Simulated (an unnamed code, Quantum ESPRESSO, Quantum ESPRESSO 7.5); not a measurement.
# K(110), 5 layers, one monolayer of Li on hollow sites: vacuum level and surface dipole

Wanted: work functions and the surface dipole of K(110), 5 layers, one monolayer of Li on hollow sites at several levels, with their cost.

Program: Quantum ESPRESSO 7.5. Level of theory: plane-wave DFT, PBE, GBRV ultrasoft pseudopotentials (geometry and cross-check by the unnamed code with PAW datasets; geometry under PBE). Results are calculated unless marked as measured.

### Step 1. The starting structure

The cell holds 6 atoms: 5 K and 1 Li. Its edges and angles: a = 4.529 Å, b = 4.529 Å, c = 33.793 Å, α = 90.0°, β = 90.0°, γ = 70.5°. It derives from K. Vacuum lies along c.

### Step 2. Relaxation with the unnamed code

The geometry comes first, from a plane-wave PAW code, so that the later runs on this slab share one structure.

File input.yaml:

```yaml
crystal:
  lattice:
    - [3.6981684656, -2.615, 0.0]
    - [3.6981684656, 2.615, 0.0]
    - [0.0, 0.0, 33.7926738624]
  atoms:
    - { symbol: K, position: [0.0, 0.0, 0.2456153672] }
    - { symbol: K, position: [0.5, 0.5, 0.3550523559] }
    - { symbol: K, position: [0.0, 0.0, 0.4644893445] }
    - { symbol: K, position: [0.5, 0.5, 0.5739263331] }
    - { symbol: K, position: [0.0, 0.0, 0.6833633218] }
    - { symbol: Li, position: [0.34, 0.34, 0.7470526771] }
kpoints:
  mp_grid: { grid: [6, 6, 1] }
hamiltonian:
  xc: pbe
scf:
  occupations: { method: fermi_dirac, width: 0.1 }
  convergence: { dr2_threshold: 1.0e-08 }
efield:
  axis: 3
  dipole_correction: true
  ramp_position: 0.97
  ramp_width: 0.04
relax:
  f_tol: 0.01
  constraints: [{ sites: [0, 1, 2] }]
output:
  write_potential: true
  write_density: true
  volumetric_format: npy
```

Command:

```console
$ dft run input.yaml --threads 4 --pin off --max-ram 8192MiB --backend cpu --events-out ev --progress --plain --runs-dir out
```

Numbers of over 12 decimals in the logs are rounded to 6 here.

What it wrote:

```text
Engine: dft, aarch64-unknown-linux-gnu
Pseudopotentials: kind: paw
Pseudopotential: K, paw, valence charge 9, recommended cutoff 420 eV (normal), K.paw
Pseudopotential: Li, paw, valence charge 3, recommended cutoff 420 eV (normal), Li.paw
Functional definition: PBE
  parameter kappa = 0.804
  parameter beta = 0.066725
  exchange = pbe_x(kappa = kappa, mu = beta*pi^2/3)
  correlation = pbe_c(beta = beta)
Crystal: 6 atoms, lattice volume = 653.598 Å³
Basis set: ecut = 420 eV, 12849 PW (Γ), exchange–correlation on 64×64×480 points (8 copies of the dense FFT grid, shifted against one another)
Bands: 30, of which v1, the nominal top of the filled ones, is band 24 counted from 1 (23 counted from 0)
Symmetry: 2 space group operations
Space group: Cm (ITA 8), of the structure as read, at distance tolerance 8.7e-5 Å
k-points: 13 of 36 (time reversal used)
Non-local potential: K, projectors of the file, l = 0: 3, l = 1: 2, l = 2: 2
Non-local potential: Li, projectors of the file, l = 0: 3, l = 1: 2, l = 2: 1
PAW form: soft (Blöchl's): semilocal exchange-correlation on the pseudo side does not see the compensation charge
PAW one-centre angular grid: K, 110 points (default); XC on 64 Gauss nodes
PAW one-centre angular grid: Li, 110 points (default); XC on 64 Gauss nodes
Initial density: superposition of atomic densities (neutral atoms: chi_scale 0, normalization atom), corrected by the library's trained network
Initial wavefunctions: pseudopotential atomic-orbital guess
Functional: x = pbe(κ = 0.804, μ = 0.219515), c = pbe(β = 0.066725)
SCF iter   1: F=—  HF=-7892.739104 eV  |F-HF|=—  |Δ(HF+E_count)|=         —  Δρ=2.01e-3  dr2=3.68e0  ethr=1.77e-3  p=0.046 e·Å  D=1.26e-2 V/Å  ΔV_dip=-0.43 eV  dr2_dipole=4.13e0  V_vac-E_F(+/−)=2.31/2.74 eV  ⟨swp⟩=10.4  Hψ=2299  notcnv=0
efield: sawtooth ramp at fractional position 0.9700 (set: `efield.ramp_position`, or a place that a band, a saddle search or an elastic batch's reference lends), width 0.0400; the density the first Hamiltonian is built on has a dipole p = 0.046 e·Å; the dipole correction subtracts the counter field D = 1.26e-2 V/Å, which shifts the + side's vacuum level by -0.43 eV against the − side's; the planar-averaged density in the ramp window peaks in size at 2.4e-5 e/Å³
preconditioner: auto → LDOS  [metal: Δε(μ)=0.125 eV  Ē_g=1.873 eV  σ=0.100 eV  W_gap=0.30  n_scr=72 (ndim 8)  ℏωp=3.6 eV  f_vac=0.371  D(μ)=4.35/eV (n_scr^D=10)  β→1.0]
SCF iter   2: F=—  HF=-7892.638714 eV  |F-HF|=—  |Δ(HF+E_count)|=   1.00e-1  Δρ=4.32e-4  dr2=3.63e-2  ethr=1.77e-3  p=-0.054 e·Å  D=-1.49e-2 V/Å  ΔV_dip=0.50 eV  dr2_dipole=3.84e-2  V_vac-E_F(+/−)=2.87/2.37 eV  ⟨swp⟩=1.9  Hψ=506  notcnv=0
SCF iter   3: F=—  HF=-7892.638938 eV  |F-HF|=—  |Δ(HF+E_count)|=   2.24e-4  Δρ=2.49e-4  dr2=1.35e-3  ethr=7.56e-5  p=-0.049 e·Å  D=-1.37e-2 V/Å  ΔV_dip=0.46 eV  dr2_dipole=9.29e-4  V_vac-E_F(+/−)=2.88/2.42 eV  ⟨swp⟩=1.2  Hψ=393  notcnv=0
SCF iter   4: F=—  HF=-7892.638947 eV  |F-HF|=—  |Δ(HF+E_count)|=   9.28e-6  Δρ=1.36e-4  dr2=1.34e-4  ethr=2.81e-6  p=-0.051 e·Å  D=-1.40e-2 V/Å  ΔV_dip=0.47 eV  dr2_dipole=7.39e-7  V_vac-E_F(+/−)=2.88/2.41 eV  ⟨swp⟩=2.0  Hψ=651  notcnv=0
SCF iter   5: F=—  HF=-7892.638920 eV  |F-HF|=—  |Δ(HF+E_count)|=   2.67e-5  Δρ=1.70e-5  dr2=2.23e-5  ethr=2.79e-7  p=-0.051 e·Å  D=-1.42e-2 V/Å  ΔV_dip=0.48 eV  dr2_dipole=1.64e-5  V_vac-E_F(+/−)=2.89/2.41 eV  ⟨swp⟩=2.0  Hψ=638  notcnv=0
SCF iter   6: F=—  HF=-7892.638938 eV  |F-HF|=—  |Δ(HF+E_count)|=   1.75e-5  Δρ=6.95e-6  dr2=9.76e-7  ethr=4.65e-8  p=-0.051 e·Å  D=-1.42e-2 V/Å  ΔV_dip=0.48 eV  dr2_dipole=2.62e-7  V_vac-E_F(+/−)=2.89/2.41 eV  ⟨swp⟩=1.9  Hψ=433  notcnv=0
SCF iter   7: F=—  HF=-7892.638983 eV  |F-HF|=—  |Δ(HF+E_count)|=   4.49e-5  Δρ=2.71e-6  dr2=9.16e-8  ethr=2.03e-9  p=-0.051 e·Å  D=-1.42e-2 V/Å  ΔV_dip=0.48 eV  dr2_dipole=5.20e-8  V_vac-E_F(+/−)=2.89/2.41 eV  ⟨swp⟩=2.3  Hψ=665  notcnv=0
SCF iter   8: F=—  HF=-7892.638983 eV  |F-HF|=—  |Δ(HF+E_count)|=   8.98e-9  Δρ=9.53e-7  dr2=2.10e-8  ethr=2.08e-11  p=-0.051 e·Å  D=-1.42e-2 V/Å  ΔV_dip=0.48 eV  dr2_dipole=9.98e-9  V_vac-E_F(+/−)=2.89/2.41 eV  ⟨swp⟩=9.7  Hψ=2552  notcnv=0
SCF iter   9: F=-7892.638983 eV  HF=-7892.638983 eV  |F-HF|=8.20e-10  |Δ(HF+E_count)|=   1.56e-9  Δρ=2.43e-7  dr2=1.45e-9  ethr=2.08e-11  p=-0.051 e·Å  D=-1.42e-2 V/Å  ΔV_dip=0.48 eV  dr2_dipole=1.21e-10  V_vac-E_F(+/−)=2.89/2.41 eV  ⟨swp⟩=8.6  Hψ=2165  notcnv=0
SCF 1 converged in 9 iterations: F = -7892.638983 eV  dr2 = 1.45e-9
  greatest PAW one-centre occupation: 1.000 electrons in one spin orbital (limit 2), on the Li atom at site 5 (counted from 0), in its partial waves of l = 0
relax step   1: F+E_penalty+E_count = -7892.63898258 eV  Δ(F+E_penalty+E_count) = +0.000e0 eV  max|allowed force component| = 3.036e-1 eV/Å  Δτ_max = 0.0000 Å  (9 SCF iters, accepted)
Initial density: handed on by an earlier stage of this run
Initial wavefunctions: those handed on with the density
iter 1 solved again at ethr=8.60e-5 eV; its pass at ethr=3.10e-3 eV (dr2=4.13e-2 eV) is discarded
SCF iter   1: F=—  HF=-7892.702658 eV  |F-HF|=—  |Δ(HF+E_count)|=         —  Δρ=4.84e-4  dr2=1.65e-2  ethr=8.60e-5  p=-0.051 e·Å  D=-1.42e-2 V/Å  ΔV_dip=0.48 eV  dr2_dipole=5.20e-3  V_vac-E_F(+/−)=2.88/2.40 eV  ⟨swp⟩=1.0  Hψ=1396  notcnv=0
efield: sawtooth ramp at fractional position 0.9700 (set: `efield.ramp_position`, or a place that a band, a saddle search or an elastic batch's reference lends), width 0.0400; the density the first Hamiltonian is built on has a dipole p = -0.051 e·Å; the dipole correction subtracts the counter field D = -1.42e-2 V/Å, which shifts the + side's vacuum level by +0.48 eV against the − side's; the planar-averaged density in the ramp window peaks in size at 2.3e-6 e/Å³
preconditioner: auto → LDOS  [metal: Δε(μ)=0.114 eV  Ē_g=1.848 eV  σ=0.100 eV  W_gap=0.27  n_scr=72 (ndim 8)  ℏωp=3.6 eV  f_vac=0.368  D(μ)=4.76/eV (n_scr^D=12)  β→1.0]
SCF iter   2: F=—  HF=-7892.702127 eV  |F-HF|=—  |Δ(HF+E_count)|=   5.31e-4  Δρ=1.59e-4  dr2=5.20e-4  ethr=3.44e-5  p=-0.051 e·Å  D=-1.40e-2 V/Å  ΔV_dip=0.47 eV  dr2_dipole=1.86e-4  V_vac-E_F(+/−)=2.88/2.40 eV  ⟨swp⟩=1.8  Hψ=409  notcnv=0
SCF iter   3: F=—  HF=-7892.702301 eV  |F-HF|=—  |Δ(HF+E_count)|=   1.74e-4  Δρ=1.15e-4  dr2=1.37e-4  ethr=1.08e-6  p=-0.048 e·Å  D=-1.33e-2 V/Å  ΔV_dip=0.45 eV  dr2_dipole=3.16e-5  V_vac-E_F(+/−)=2.85/2.41 eV  ⟨swp⟩=2.0  Hψ=604  notcnv=0
[...]
SCF iter   7: F=—  HF=-7892.733915 eV  |F-HF|=—  |Δ(HF+E_count)|=   7.10e-8  Δρ=1.70e-6  dr2=3.70e-8  ethr=1.38e-9  p=-0.045 e·Å  D=-1.23e-2 V/Å  ΔV_dip=0.42 eV  dr2_dipole=3.06e-9  V_vac-E_F(+/−)=2.82/2.40 eV  ⟨swp⟩=1.9  Hψ=415  notcnv=0
SCF iter   8: F=-7892.733915 eV  HF=-7892.733915 eV  |F-HF|=1.17e-8  |Δ(HF+E_count)|=   1.44e-9  Δρ=3.09e-7  dr2=7.31e-9  ethr=2.08e-11  p=-0.045 e·Å  D=-1.23e-2 V/Å  ΔV_dip=0.42 eV  dr2_dipole=5.91e-9  V_vac-E_F(+/−)=2.82/2.40 eV  ⟨swp⟩=10.2  Hψ=2560  notcnv=0
SCF 3 converged in 8 iterations: F = -7892.733915 eV  dr2 = 7.31e-9
relax step   3: F+E_penalty+E_count = -7892.73391546 eV  Δ(F+E_penalty+E_count) = -3.156e-2 eV  max|allowed force component| = 5.908e-2 eV/Å  Δτ_max = 0.1900 Å  (8 SCF iters, accepted)
[...]
relax step   4: F+E_penalty+E_count = -7892.74357617 eV  Δ(F+E_penalty+E_count) = -9.661e-3 eV  max|allowed force component| = 2.329e-2 eV/Å  Δτ_max = 0.1774 Å  (8 SCF iters, accepted)
[...]
relax step   5: F+E_penalty+E_count = -7892.74911718 eV  Δ(F+E_penalty+E_count) = -5.541e-3 eV  max|allowed force component| = 1.264e-2 eV/Å  Δτ_max = 0.2000 Å  (8 SCF iters, accepted)
[...]
relax step   6: F+E_penalty+E_count = -7892.74991691 eV  Δ(F+E_penalty+E_count) = -7.997e-4 eV  max|allowed force component| = 7.374e-3 eV/Å  Δτ_max = 0.0732 Å  (8 SCF iters, accepted)
[...]
relax step   7: F+E_penalty+E_count = -7892.75036142 eV  Δ(F+E_penalty+E_count) = -4.445e-4 eV  max|allowed force component| = 4.591e-3 eV/Å  Δτ_max = 0.0910 Å  (8 SCF iters, accepted)
[...]
relax step   8: F+E_penalty+E_count = -7892.75044773 eV  Δ(F+E_penalty+E_count) = -8.631e-5 eV  max|allowed force component| = 1.701e-3 eV/Å  Δτ_max = 0.0463 Å  (8 SCF iters, accepted)
SCF iter   1: F=—  HF=-7892.750420 eV  |F-HF|=—  |Δ(HF+E_count)|=         —  Δρ=5.44e-5  dr2=1.21e-4  ethr=7.14e-6  p=-0.043 e·Å  D=-1.20e-2 V/Å  ΔV_dip=0.41 eV  dr2_dipole=4.41e-6  V_vac-E_F(+/−)=2.80/2.39 eV  ⟨swp⟩=2.2  Hψ=719  notcnv=0
efield: sawtooth ramp at fractional position 0.9700 (set: `efield.ramp_position`, or a place that a band, a saddle search or an elastic batch's reference lends), width 0.0400; the density the first Hamiltonian is built on has a dipole p = -0.043 e·Å; the dipole correction subtracts the counter field D = -1.20e-2 V/Å, which shifts the + side's vacuum level by +0.41 eV against the − side's; the planar-averaged density in the ramp window peaks in size at 3.4e-6 e/Å³
SCF iter   2: F=—  HF=-7892.750433 eV  |F-HF|=—  |Δ(HF+E_count)|=   1.39e-5  Δρ=2.46e-5  dr2=7.54e-5  ethr=2.51e-7  p=-0.044 e·Å  D=-1.20e-2 V/Å  ΔV_dip=0.41 eV  dr2_dipole=6.93e-5  V_vac-E_F(+/−)=2.80/2.39 eV  ⟨swp⟩=2.0  Hψ=534  notcnv=0
SCF iter   3: F=—  HF=-7892.750438 eV  |F-HF|=—  |Δ(HF+E_count)|=   4.99e-6  Δρ=1.16e-5  dr2=2.42e-6  ethr=1.57e-7  p=-0.044 e·Å  D=-1.21e-2 V/Å  ΔV_dip=0.41 eV  dr2_dipole=9.12e-7  V_vac-E_F(+/−)=2.80/2.39 eV  ⟨swp⟩=1.0  Hψ=390  notcnv=0
SCF iter   4: F=—  HF=-7892.750484 eV  |F-HF|=—  |Δ(HF+E_count)|=   4.52e-5  Δρ=1.04e-5  dr2=7.69e-7  ethr=5.04e-9  p=-0.044 e·Å  D=-1.21e-2 V/Å  ΔV_dip=0.41 eV  dr2_dipole=2.43e-7  V_vac-E_F(+/−)=2.80/2.39 eV  ⟨swp⟩=2.1  Hψ=624  notcnv=0
SCF iter   5: F=—  HF=-7892.750483 eV  |F-HF|=—  |Δ(HF+E_count)|=   1.90e-7  Δρ=1.52e-6  dr2=1.57e-7  ethr=1.60e-9  p=-0.044 e·Å  D=-1.21e-2 V/Å  ΔV_dip=0.41 eV  dr2_dipole=1.41e-7  V_vac-E_F(+/−)=2.80/2.39 eV  ⟨swp⟩=2.0  Hψ=606  notcnv=0
SCF iter   6: F=—  HF=-7892.750484 eV  |F-HF|=—  |Δ(HF+E_count)|=   2.71e-8  Δρ=3.88e-7  dr2=3.17e-8  ethr=3.27e-10  p=-0.043 e·Å  D=-1.20e-2 V/Å  ΔV_dip=0.41 eV  dr2_dipole=2.74e-8  V_vac-E_F(+/−)=2.80/2.39 eV  ⟨swp⟩=2.0  Hψ=458  notcnv=0
SCF iter   7: F=-7892.750483 eV  HF=-7892.750484 eV  |F-HF|=9.45e-9  |Δ(HF+E_count)|=  2.34e-10  Δρ=1.26e-7  dr2=5.03e-9  ethr=2.08e-11  p=-0.043 e·Å  D=-1.20e-2 V/Å  ΔV_dip=0.41 eV  dr2_dipole=4.15e-9  V_vac-E_F(+/−)=2.80/2.39 eV  ⟨swp⟩=8.5  Hψ=2193  notcnv=0
SCF 9 converged in 7 iterations: F = -7892.750483 eV  dr2 = 5.03e-9
relax step   9: F+E_penalty+E_count = -7892.75048349 eV  Δ(F+E_penalty+E_count) = -3.577e-5 eV  max|allowed force component| = 1.677e-3 eV/Å  Δτ_max = 0.0280 Å  (7 SCF iters, accepted)
NSCF: frozen V_eff on 13 k-points
the band table was solved once a step of the walk had ended and its energy, with any forces and stress, was formed, with the checks that follow a solve (2215 applications of the Hamiltonian). They found nothing against the state; the energy, forces and stress were not computed again (output.eigenvalues in the input reference)
WARN: The output density's exchange-correlation potential varies sharply where the density is thin. Do not read a vacuum level from v_tot or v_xc, or from such a field of the output density. On a cell that repeats whose density bears no net charge and no dipole along the vacuum's axis use v_es (v_loc + v_h of the components); under efield.dipole_correction with no amplitude use v_es + v_field, which holds any externa [...]
SCF converged after 7 iterations
Free energy (F): -7892.750483 eV
Harris-Foulkes:  -7892.750484 eV  (|F-HF|=9.45e-9)
Internal energy: -7892.587832 eV  (E = F + TS)
E sigma→0 (E₀):  -7892.669158 eV
Entropy (-TS):   -0.162651 eV (-27.109 meV/atom)
Fermi energy:    0.021983 eV
Dipole field:    D = -0.012089 V/Å  (p = -0.043666 e·Å, saw-weighted, corrected)
Work function:   Φ+ = 2.7993 eV   Φ− = 2.3908 eV
Levels:          The Fermi level and band energies are counted from a zero that moves with the ramp; work functions are not
--- Per-component energies (eV) ---
  E_band       = -889.804492
  E_kinetic    = 1280.756546
  E_local      = -14373.484343  (includes V_loc(G=0)·N_el)
  E_nonlocal   = 31.275258
  E_hartree    = 6577.691453
  E_xc         = -677.640500
  E_vxc        = -826.561174  (∫ρ·V_xc dr)
  E_paw        = -3930.189956  (= ΣΔE_a)
  E_vpaw       = -157.077478  (= ΣTr[D̂ρ^β])
  E_aug_tail   = -0.000005  (compensation charges beyond the density's cutoff)
  E_efield     = 0.000264  (sawtooth field / dipole correction)
  E_vefield    = -0.099230  (∫n·V_field dr)
  E_ewald      = 3199.003451
  E_smearing   = -0.162651  (= −TS)
  E_closure    = 0.000000  (closes the sum)
  Σ components = -7892.750483   (vs F -7892.750483, Δ=0.00e0)
--- Forces (eV/Å), atoms counted from 1 ---
  atom   1  K      0.00000165     0.00000000    -0.00845240
  atom   2  K     -0.00003453     0.00000000    -0.00415330
  atom   3  K     -0.00142577     0.00000000     0.01375834
  atom   4  K     -0.00099035     0.00000000    -0.00030735
  atom   5  K      0.00167737     0.00000000    -0.00047964
  atom   6  Li     0.00077265     0.00000000    -0.00036103
  max |Σ_I F_I| component: 4.62e-6 eV/Å
--- Band table (eV; the first three rows and the last of 13) ---
  k-point 0: bands = [... 20 lower, -15.3415, -2.1074, -1.9374, -1.5941, -1.0899, -0.4731, 0.1293, 0.8055, ... 2 higher]
  k-point 1: bands = [... 20 lower, -15.3469, -1.8503, -1.6890, -1.3519, -0.8550, -0.2477, 0.3576, 0.9716, ... 2 higher]
  k-point 2: bands = [... 20 lower, -15.3503, -1.1177, -0.9767, -0.6577, -0.1854, 0.3907, 0.9683, 1.2632, ... 2 higher]
  k-point 12: bands = [... 20 lower, -15.3588, 0.4845, 0.5440, 0.6514, 0.7833, 0.9498, 1.0028, 1.2217, ... 2 higher]
--- Relaxed structure (9 steps of the walk, 9 accepted, 0 SCFs on fresh bases) ---
  F+E_penalty+E_count = -7892.75048349 eV   max|allowed force component| = 1.677e-3 eV/Å
  atoms:
    - { symbol: K, position: [0.0, 0.0, 0.245615] }
    - { symbol: K, position: [0.5, 0.5, 0.3550523559] }
    - { symbol: K, position: [0.0, 0.0, 0.464489] }
    - { symbol: K, position: [0.480732, 0.480732, 0.576515] }
    - { symbol: K, position: [-0.045305, -0.045305, 0.688565] }
    - { symbol: Li, position: [0.428151, 0.428151, 0.767893] }
```

Elapsed: 46 s, on 4 threads of Arm Neoverse V2, shared host; peak memory 0.93 GiB; 2.9 min of CPU time.

Step by step:

```tsv
step	energy less that of the first step (eV)	largest force component (eV/Å)
1	0.0000	0.3036
2	-0.0634	0.1687
3	-0.0949	0.0591
4	-0.1046	0.0233
5	-0.1101	0.0126
6	-0.1109	0.0074
7	-0.1114	0.0046
8	-0.1115	0.0017
9	-0.1115	0.0017
```

Forces are held to the 2 operations that the run works with; a distortion that breaks them can't arise in this run.

The atoms that moved most (Å):

```tsv
atom	dx	dy	dz	length
Li6	0.652	0.000	0.704	0.960
K5	-0.335	0.000	0.176	0.378
K4	-0.143	0.000	0.087	0.167
```

Final coordinates:

```xyz
6
Lattice="3.6982 -2.6150 0.0000 3.6982 2.6150 0.0000 0.0000 0.0000 33.7927" Properties=species:S:1:pos:R:3
K     0.0000    0.0000    8.3000
K     3.6982    0.0000   11.9982
K     0.0000    0.0000   15.6963
K     3.5557    0.0000   19.4820
K    -0.3351    0.0000   23.2685
Li    3.1667    0.0000   25.9491
```

The relaxation lowers the energy by 19 meV an atom. Held were the atoms numbered 1, 2 and 3; the forces quoted are those on the free ones.

Numbers from this step:

| Item | Value |
| --- | --- |
| free energy | -7892.7505 eV |
| energy at zero smearing | -7892.6692 eV |
| smearing term TS | 0.1627 eV |
| Fermi energy | 0.02198 eV |
| symmetry operations | 2 |
| work function of the upper face | 2.799 eV |
| work function of the lower face | 2.391 eV |
| dipole along the normal | -0.04367 e·Å |

(Continued in part 2 of 6.)

[Logs are printed without paths, hosts, clocks, repeated set-up lines and the standing remarks that a program may print on its own settings, such as how far it seeks lower states.]

[Hosts, paths, dates, database ids (printed as entryN), source tags and the programs' standing remarks are cut or masked in the printed files.]

[Maps of the electrostatic potential energy from the unnamed code leave out the sawtooth potential of an applied field or a dipole correction, so their vacuum need not be flat; planar profiles and work functions include it.]
